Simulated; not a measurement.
## From PBE to G0W0: SnTe (puckered layers in the stacking of the orthorhombic crystal)

Wanted: the gap of SnTe (puckered layers in the stacking of the orthorhombic crystal) with a many-body correction, and the time that it takes.

Program: an electronic-structure code. Level of theory: PBE, then G0W0 on it, plane waves, PAW. Results are calculated unless marked as measured.

This is a report of a sequence of runs, with most program output left out.

In doubt: masses and optical values from hybrid runs of this build are listed as unsure (in some of the runs), which bears on the screening that GW takes from such a start.

## (1) The starting structure

The cell holds 8 atoms: 4 Sn and 4 Te. Its edges and angles: a = 4.550 Å, b = 4.370 Å, c = 45.500 Å, α = 90.0°, β = 90.0°, γ = 90.0°. Regions: layer 1, 4 atoms (2 Sn and 2 Te); layer 2, 4 atoms (2 Sn and 2 Te). Vacuum lies along c.

Structure file:

```cif
data_structure
_symmetry_space_group_name_H-M 'P 1'
_symmetry_Int_Tables_number 1
_cell_length_a 4.5500
_cell_length_b 4.3700
_cell_length_c 45.5000
_cell_angle_alpha 90.000
_cell_angle_beta 90.000
_cell_angle_gamma 90.000
_cell_volume 904.70
loop_
_atom_site_label
_atom_site_type_symbol
_atom_site_fract_x
_atom_site_fract_y
_atom_site_fract_z
_atom_site_occupancy
Sn1 Sn 0.09000 0.25000 0.39967 1
Sn2 Sn 0.59000 0.75000 0.46901 1
Te3 Te 0.52000 0.75000 0.40650 1
Te4 Te 0.02000 0.25000 0.46218 1
Sn5 Sn 0.91000 0.75000 0.60033 1
Sn6 Sn 0.41000 0.25000 0.53099 1
Te7 Te 0.48000 0.25000 0.59350 1
Te8 Te 0.98000 0.75000 0.53782 1
```

The start is a generated structure, not a measured one. At the settings of the band run the largest force is still 0.06 eV/Å. Spin-orbit coupling is left out unless a step names it. The Coulomb interaction is cut off across the vacuum.

## (2) Relaxing the structure

The structure is relaxed first.

This step: DFT, PBE-D3(BJ), plane waves, PAW; PAW set soft_1.

File input.yaml:

```yaml
crystal:
  lattice:
    - [4.55, 0.0, 0.0]
    - [0.0, 4.37, 0.0]
    - [0.0, 0.0, 45.5]
  atoms:
    - { symbol: Sn, position: [0.09, 0.25, 0.3996725275] }
    - { symbol: Sn, position: [0.59, 0.75, 0.4690087912] }
    - { symbol: Te, position: [0.52, 0.75, 0.4065010989] }
    - { symbol: Te, position: [0.02, 0.25, 0.4621802198] }
    - { symbol: Sn, position: [0.91, 0.75, 0.6003274725] }
    - { symbol: Sn, position: [0.41, 0.25, 0.5309912088] }
    - { symbol: Te, position: [0.48, 0.25, 0.5934989011] }
    - { symbol: Te, position: [0.98, 0.75, 0.5378197802] }
  periodic: [true, true, false]
kpoints:
  mp_grid: { grid: [6, 6, 1] }
hamiltonian:
  xc: pbe
  dispersion: d3bj
  pseudopotentials: { kind: paw, paw: { folder: soft_1 } }
scf:
  occupations: { method: fermi_dirac, width: 0.02 }
relax:
  f_tol: 0.01
  max_steps: 100
  cell: {}
```

The run is started by

```
dft run input.yaml --threads 3 --pin off --max-ram 92160MiB --backend cuda --events-out ev --progress --plain --runs-dir out --devices 1 --max-vram 13GiB
```

Run time: 76 s. Hardware: 1 × NVIDIA H100 80GB HBM3 (shared by 6 runs) with 3 threads of AMD EPYC 7R13 (Zen 3), shared host; peak memory 1.2 GiB.

Step by step:

| step | energy less that of the first step (eV) | largest force component (eV/Å) | volume (Å³) |
| --- | --- | --- | --- |
| 1 | 0.0000 | 0.4843 | 904.70 |
| 2 | -0.1470 | 0.4576 | 956.20 |
| 3 | -0.2371 | 0.1525 | 947.08 |
| 4 | -0.2354 | 0.0929 | 981.32 |
| 5 | -0.2523 | 0.0482 | 956.36 |
| 6 | -0.2609 | 0.0374 | 960.70 |
| 7 | -0.2677 | 0.0585 | 972.82 |
| 8 | -0.2682 | 0.0268 | 971.33 |
| 9 | -0.2691 | 0.0147 | 972.59 |
| 10 | -0.2690 | 0.0151 | 972.18 |
| 11 | -0.2694 | 0.0015 | 971.81 |
| 12* | -0.2712 | 0.0014 | 971.81 |

Relaxation steps marked * repeat the geometry before them on a plane-wave basis chosen anew for their cell, so energy and pressure can jump there. Relaxation steps 4, 10 were tried and not accepted.

The run keeps the 4 symmetry operations that it works with, so distortions that break them were not tested.

| cell as run | before | after | change |
| --- | --- | --- | --- |
| a (Å) | 4.550 | 4.700 | +3.3 % |
| b (Å) | 4.370 | 4.545 | +4.0 % |

The atoms that moved most (Å, along periodic axes as changes of fractional coordinates times the final cell, across vacuum about the mean position):

| atom | dx | dy | dz | length |
| --- | --- | --- | --- | --- |
| Te7 | 0.012 | 0.000 | 0.334 | 0.334 |
| Te3 | -0.012 | 0.000 | -0.334 | 0.334 |
| Sn2 | -0.041 | 0.000 | -0.237 | 0.241 |
| Sn6 | 0.041 | 0.000 | 0.237 | 0.241 |
| Te8 | 0.020 | 0.000 | -0.077 | 0.080 |
| Te4 | -0.020 | 0.000 | 0.077 | 0.080 |
| Sn5 | 0.050 | 0.000 | -0.010 | 0.051 |
| Sn1 | -0.050 | 0.000 | 0.010 | 0.051 |

The program's warnings for this run: band table not solved further; dispersion switch in reach; relaxed geometry near dispersion switch.

## (3) The PBE band structure

Levels along a band path and on the mesh show where this functional puts the band edges.

This step: DFT, PBE, plane waves, PAW; PAW set soft_1.

The cell differs from the one that the last finished run ended in (c 45.500 → 41.600 Å).

File input.yaml:

```yaml
crystal:
  lattice:
    - [4.6996032096, 0.0, 0.0]
    - [0.0, 4.544719793, 0.0]
    - [0.0, 0.0, 41.6]
  atoms:
    - { symbol: Sn, position: [0.0794067284, 0.25, 0.3905027063] }
    - { symbol: Sn, position: [0.5813456068, 0.75, 0.4603945484] }
    - { symbol: Te, position: [0.5175061868, 0.75, 0.3897058826] }
    - { symbol: Te, position: [0.0158126123, 0.25, 0.4604911314] }
    - { symbol: Sn, position: [0.9205932716, 0.75, 0.6094972937] }
    - { symbol: Sn, position: [0.4186543932, 0.25, 0.5396054516] }
    - { symbol: Te, position: [0.4824938132, 0.25, 0.6102941174] }
    - { symbol: Te, position: [0.9841873877, 0.75, 0.5395088686] }
  periodic: [true, true, false]
kpoints:
  mp_grid: { grid: [4, 4, 1] }
  band_path:
    path: [[0, 0, 0], [0.5, 0, 0], [0.5, 0.5, 0], [0, 0.5, 0], [0, 0, 0]]
    npoints: 10
hamiltonian:
  xc: pbe
  pseudopotentials: { kind: paw, paw: { folder: soft_1 } }
scf:
  occupations: { method: fermi_dirac, width: 0.02 }
  n_extra_bands: 6
output:
  eigenvalues: true
  forces: true
  stress: true
  write_density: true
  write_potential: true
  elf: true
  volumetric_format: npy
```

Elapsed: 15 s, on 1 × NVIDIA H100 80GB HBM3 (shared by 6 runs) with 3 threads; peak memory 1.4 GiB; 12 s of CPU time.

This step gave:

| Item | Value |
| --- | --- |
| filled bands | 60 |
| gap | 0.6995 eV |
| valence top at | k = (0.400, 0.000, 0.000) |
| conduction bottom at | k = (0.400, 0.000, 0.000) |
| least direct gap | 0.6995 eV |
| cell height | 41.6 Å |
| thickness between outer atoms | 9.176 Å |
| ionisation potential (top face) | 4.211 eV |
| electron affinity (top face) | 3.512 eV |

Over mesh and path the gap is 0.699 eV, direct, at k = (0.400, 0.000, 0.000). On the 4×4×1 mesh alone the same run gives 1.252 eV, so that mesh misses an edge of PBE: 1.252 − 0.699 = +0.553 eV.

Electronic bands along the path, in eV, zero at the top of the highest nominally filled band:

| point | band 57 | band 58 | band 59 | band 60 | band 61 | band 62 | band 63 | band 64 |
| --- | --- | --- | --- | --- | --- | --- | --- | --- |
| Γ | -1.68 | -1.59 | -0.87 | -0.59 | 0.90 | 2.17 | 2.46 | 2.54 |
| halfway | -1.21 | -1.11 | -0.74 | -0.54 | 0.88 | 1.56 | 1.76 | 1.81 |
| X | -0.73 | -0.56 | -0.39 | -0.37 | 0.92 | 1.01 | 1.04 | 1.25 |
| halfway | -1.91 | -1.52 | -1.41 | -1.14 | 1.70 | 2.07 | 2.53 | 2.71 |
| S | -1.82 | -1.82 | -1.58 | -1.58 | 2.37 | 2.37 | 2.51 | 2.51 |
| halfway | -1.74 | -1.74 | -1.37 | -1.37 | 1.89 | 1.89 | 2.68 | 2.68 |
| Y | -0.90 | -0.90 | -0.61 | -0.61 | 0.94 | 0.94 | 1.16 | 1.16 |
| halfway | -1.20 | -1.07 | -0.78 | -0.75 | 1.01 | 1.46 | 1.73 | 1.95 |
| Γ | -1.68 | -1.59 | -0.87 | -0.59 | 0.90 | 2.17 | 2.46 | 2.54 |

Electrostatic potential energy in the ca plane at fractional y = 0.250, with atoms of Sn and Te within 0.2 Å of it. With pseudopotentials it is smooth inside the atoms' cores, unlike the true potential.

Ten even steps from '0' (-35 eV) to '9' (0 eV), each cell a mean:
```
99999999999999999997301047860473179999999999
99999999999999999998765678984001589999999999
99999999999999999999988899998767899999999999
99999999999999999999999999999999999998878899
99999999999999999999999999999999999986313688
99999999999999999999999999999999999861251278
99999999999999999999999999999999999850797158
99999999999999999999887889999999999860584168
99999999999999999998632368998777899974000479
99999999999999999986114127885102689987656789
99999999999999999985189616860362179999888999
99999999999999999985169416840896069999999999
```
Columns run along c (16.0 Å, from fractional 0.20 to 0.58 of the cell; values clipped at the 3rd and 97th percentile), rows up along a (4.7 Å). Atoms in or near the plane, at fractional coordinates: Sn at (0.39, 0.08), Te at (0.46, 0.02), Sn at (0.54, 0.42).

ELF in the ca plane at fractional y = 0.250, with atoms of Sn and Te within 0.2 Å of it. It is the smooth field of the valence electrons, not physical close to the nuclei.

Ten even steps from '0' (0.00) to '9' (0.71), each cell a mean:
```
00000000000000025998532345884112697200000000
00000000000000002578765444686556885100000000
00000000000000000124554322368888862012332112
00000000000000000000111100135676420146654334
00000000000000000000000000001222101476544447
00000000000000000000011100000000002674102348
00000000000000000001122210001111102663000248
00000000000000000013333321135676422554000347
00000000000000001355544333478899952244323335
00000000000000013686421234797667994124443322
00000000000000026996300034885213797212232211
00000000000000037996300035884001598200111100
```
Columns run along c (16.0 Å, from fractional 0.20 to 0.58 of the cell), rows up along a (4.7 Å). Atoms in or near the plane, at fractional coordinates: Sn at (0.39, 0.08), Te at (0.46, 0.02), Sn at (0.54, 0.42).

## (4) G0W0 on the 4×4×1 mesh

G0W0 replaces the xc potential by a self-energy built once from the orbitals of the start. Levels are corrected in the window of bands that the input names, at points of the mesh.

This step: G0W0 on PBE, plane waves, PAW; PAW set soft_1.

input.yaml, the sections that differ from step 3:

```yaml
kpoints:
  mp_grid: { grid: [4, 4, 1] }
scf:
  occupations: { method: fixed }
  convergence: { dr2_threshold: 1.0e-10 }
gw:
  n_empty_bands: 1181
  ecut_chi: 70.0
  qp_bands: [v2, c2]
  qp_kpoints: band_edges
  screening: { model: contour_deformation }
# crystal, hamiltonian: as in step 3
# output: removed
```

Run time: 98 s. Hardware: 1 × NVIDIA H100 80GB HBM3 (shared by 6 runs) with 3 threads; peak memory 6.8 GiB.

This step gave:

```
bands summed                                    : 1241
plane waves in the screening matrix             : 1177
q-points in the mesh                            : 16
G0W0 gap over the corrected points              : 1.479 eV
k of the valence top                            : -0.5, 0, 0
k of the conduction bottom                      : 0.25, 0, 0
starting gap on the mesh                        : 1.252 eV
Z at the valence top                            : 0.7261
Z at the conduction bottom                      : 0.7328
least direct G0W0 gap over the corrected points : 1.516 eV
```

Over 6 of 9 irreducible mesh points the G0W0 gap is 1.479 eV, from k = (-0.500, 0.000, 0.000) to k = (0.250, 0.000, 0.000). The PBE gap of this run on the mesh is 1.252 eV. The two states that bound the G0W0 gap lie that far apart at the start, so the correction of the gap is 1.479 − 1.252 = +0.227 eV. The program's warnings for this run: eigensolver not converged.

Labels follow the order of the start: v1 is the top filled band, c1 the lowest empty one; levels that stay degenerate share a row, the window can cut a multiplet, doubted levels are not marked in this list, bands outside the window were not corrected, and the list may be a part of the corrected levels. The levels before and after the correction (eV, zero at the valence-band top of each column):

|  | conduction bottom | valence top |
| --- | --- | --- |
| Kohn-Sham | 1.25 | 0.00 |
| G0W0 | 1.48 | 0.00 |

|  | level | occupation | energy (eV) |
| --- | --- | --- | --- |
| Kohn-Sham | (0.25 0 0) v2 | 2 | -0.364 |
| Kohn-Sham | (0.25 0 0) v1 | 2 | -0.166 |
| Kohn-Sham | (0.25 0 0) c1 | 0 | 1.252 |
| Kohn-Sham | (0.25 0 0) c2 | 0 | 1.934 |
| Kohn-Sham | (-0.5 0 0) v2 | 2 | -0.017 |
| Kohn-Sham | (-0.5 0 0) v1 | 2 | 0.000 |
| Kohn-Sham | (-0.5 0 0) c1 | 0 | 1.290 |
| Kohn-Sham | (-0.5 0 0) c2 | 0 | 1.386 |
| G0W0 | (0.25 0 0) v2 | 2 | -0.426 |
| G0W0 | (0.25 0 0) v1 | 2 | -0.210 |
| G0W0 | (0.25 0 0) c1 | 0 | 1.479 |
| G0W0 | (0.25 0 0) c2 | 0 | 2.255 |
| G0W0 | (-0.5 0 0) v2 | 2 | -0.023 |
| G0W0 | (-0.5 0 0) v1 | 2 | 0.000 |
| G0W0 | (-0.5 0 0) c1 | 0 | 1.516 |
| G0W0 | (-0.5 0 0) c2 | 0 | 1.680 |

The parts of the quasiparticle energy for the two states that bound the G0W0 gap, in eV on the run's own scale (QP = start + Σx + Σc − Vxc, with Σc at the quasiparticle energy):

| edge | k | band | start | Σx | Σc | Vxc | Z | QP |
| --- | --- | --- | --- | --- | --- | --- | --- | --- |
| valence top | (-0.500, 0.000, 0.000) | 60 | −4.583 | −13.218 | 0.114 | −12.906 | 0.726 | −4.781 |
| conduction bottom | (0.250, 0.000, 0.000) | 61 | −3.331 | −7.093 | −3.135 | −10.256 | 0.733 | −3.302 |

## (5) Spin-orbit coupling in PBE

This run has two-component orbitals with spin-orbit coupling.

This step: DFT, PBE with spin-orbit coupling, plane waves, PAW; PAW set soft_1.

Changes to input.yaml since step 4:

```diff
@@ -17,13 +17,26 @@
   mp_grid: { grid: [4, 4, 1] }
+  band_path:
+    path:
+      - [0.0, 0.0, 0.0]
+      - [0.5, 0.0, 0.0]
+      - [0.5, 0.5, 0.0]
+      - [0.0, 0.5, 0.0]
+      - [0.4, 0.0, 0.0]
+    npoints: 1
 hamiltonian:
   xc: pbe
-  pseudopotentials: { kind: paw, paw: { folder: soft_1 } }
+  pseudopotentials: { kind: paw_fr, paw: { folder: soft_1 } }
 scf:
-  occupations: { method: fixed }
-  convergence: { dr2_threshold: 1.0e-10 }
-gw:
-  n_empty_bands: 1181
-  ecut_chi: 70.0
-  qp_bands: [v2, c2]
-  qp_kpoints: band_edges
-  screening: { model: contour_deformation }
+  occupations: { method: fermi_dirac, width: 0.02 }
+  n_extra_bands: 12
+magnetization:
+  noncollinear: true
+  spin_orbit: true
+output:
+  eigenvalues: true
+  forces: true
+  stress: true
+  write_density: true
+  write_potential: true
+  elf: true
+  volumetric_format: npy
```

Wall time 14 s (1 × NVIDIA H100 80GB HBM3 (shared by 6 runs) with 3 threads); peak memory 2.2 GiB.

Numbers from this step:

- gap: 0.6070 eV
- valence top at: k = (0.400, 0.000, 0.000)
- conduction bottom at: k = (0.400, 0.000, 0.000)
- least direct gap: 0.6070 eV
- cell height: 41.6 Å
- thickness between outer atoms: 9.176 Å
- ionisation potential (top face): 4.169 eV
- electron affinity (top face): 3.562 eV

Over mesh and listed points the gap is 0.607 eV, direct, at k = (0.400, 0.000, 0.000). On the 4×4×1 mesh alone the same run gives 1.167 eV, so that mesh misses an edge of PBE+SOC: 1.167 − 0.607 = +0.560 eV. PBE+SOC against PBE: 0.607 − 0.699 = −0.092 eV, with the same mesh, set of files (read in its fully relativistic form for the spin-orbit run) and cutoff, and both edges at the same k points. The spin-orbit run sees mesh and listed points alone, so its gap is an upper bound: the coupling can move an edge off these points, and the change over the zone, its sign included where it is small, is not known.

## (6) The runs together

Each gap is the least one over the points named; times are wall times on shared hosts, not benchmarks. A G0W0 time includes the run's own self-consistent start. Runs with listed points see these and the mesh alone, so an edge that moves elsewhere is missed. Rows marked * are further runs, not shown as steps, whose inputs differ from the G0W0 step on the same start in the columns given; solver thresholds can differ too.

| level | mesh | files, cutoff | bands summed, screening | points | gap (eV) | valence top | conduction bottom | least direct gap (eV) | time |
| --- | --- | --- | --- | --- | --- | --- | --- | --- | --- |
| PBE | 4×4×1 | soft_1 PAW, 420 eV | - | mesh and path | 0.699 | (0.400, 0.000, 0.000) | (0.400, 0.000, 0.000) | 0.699 | 15 s |
| PBE+SOC | 4×4×1 | soft_1 PAW, 420 eV | - | mesh and listed points | 0.607 | (0.400, 0.000, 0.000) | (0.400, 0.000, 0.000) | 0.607 | 14 s |
| G0W0@PBE* | 4×4×1 | soft_1 PAW, 420 eV | 532, 38 eV | 6 of 9 irreducible mesh points | 1.379 | (-0.500, 0.000, 0.000) | (0.250, 0.000, 0.000) | 1.487 | 36 s |
| G0W0@PBE | 4×4×1 | soft_1 PAW, 420 eV | 1241, 70 eV | 6 of 9 irreducible mesh points | 1.479 | (-0.500, 0.000, 0.000) | (0.250, 0.000, 0.000) | 1.516 | 98 s |

## (7) Results

```yaml
pbe_gap_over_mesh_and_path: 0.699 eV, direct, at k = (0.400, 0.000, 0.000)
g0w0_pbe_gap_over_6_of_9_irreducible_mesh_points: 1.479 eV, from k = (-0.500, 0.000, 0.000) to k = (0.250, 0.000, 0.000)
pbe_soc_gap_over_mesh_and_listed_points: 0.607 eV
gw_settings: 4×4×1 mesh, 1181 empty bands, screening to 70 eV, PAW set soft_1 files
known_limits: finite bands, screening cutoff and k mesh; no spin-orbit coupling in G0W0; screening cutoff under 40 eV in some runs
```

In words: Over 6 of 9 irreducible mesh points the G0W0 gap is 1.479 eV, from k = (-0.500, 0.000, 0.000) to k = (0.250, 0.000, 0.000). The PBE gap of this run on the mesh is 1.252 eV. The two states that bound the G0W0 gap lie that far apart at the start, so the correction of the gap is 1.479 − 1.252 = +0.227 eV. The valence state moves by −4.781 − (−4.583) = −0.198 eV and the conduction state by −3.302 − (−3.331) = +0.029 eV, on the run's own scale; with 532 bands the edge states move by +0.096 and +0.223 eV, so the split between the edges depends on the bands and cutoff. Over mesh and path, PBE puts the valence top at k = (0.400, 0.000, 0.000) and conduction bottom at k = (0.400, 0.000, 0.000), where no G0W0 correction was computed. The G0W0 gap over the whole zone is therefore not known from this run; at its settings it can only be equal to or under the 1.479 eV found, and no correction is carried over from another point. For the start itself the gap is 0.699 eV over mesh and path and 1.252 eV on the mesh of the G0W0 run. From 532 bands and 38 eV to 1241 bands and 70 eV the gap moves by 1.479 − 1.379 = +0.100 eV; bands and screening cutoff rise together, so their parts are not told apart. Two runs can't test a law of convergence, so the limit is not known. G0W0 on other starts in this series, not shown as steps and not all at these settings: 1.587 eV on HSE06 (4×4×1, soft_1 PAW, 609 bands, 42 eV). PBE+SOC against PBE: 0.607 − 0.699 = −0.092 eV, with the same mesh, set of files (read in its fully relativistic form for the spin-orbit run) and cutoff, and both edges at the same k points. The spin-orbit run sees mesh and listed points alone, so its gap is an upper bound: the coupling can move an edge off these points, and the change over the zone, its sign included where it is small, is not known. What spin-orbit coupling does to the G0W0 levels was not computed, so no sum with the G0W0 gap is formed. For the G0W0 step: the program's warnings for this run: eigensolver not converged. The G0W0 runs are scalar-relativistic. No pair of G0W0 runs that differ in the mesh alone is shown (4×4×1 is a supercell whose nearest images lie 18 Å apart), so the error from the mesh is not known here. G0W0 is shown with one set of atomic data (soft_1 PAW), so the error from the files is not known here. A screening cutoff under 40 eV is crude: G0W0@PBE with 532 bands at 38 eV.

[Paths, hosts, dates, memory and timing lines, banners, echoed tables and standing remarks are left out of the program output.]

[Logs are printed without paths, hosts, clocks, repeated set-up lines and the standing remarks that a program may print on its own settings, such as how far it seeks lower states.]

[Runs of the session that timed out or met a known fault of the program may be left out.]

[Cells called generated may have been cut or substituted from an entry of the Crystallography Open Database or the Materials Project.]

[Hosts, paths, dates, database ids (printed as entryN), source tags and the programs' standing remarks are cut or masked in the printed files.]
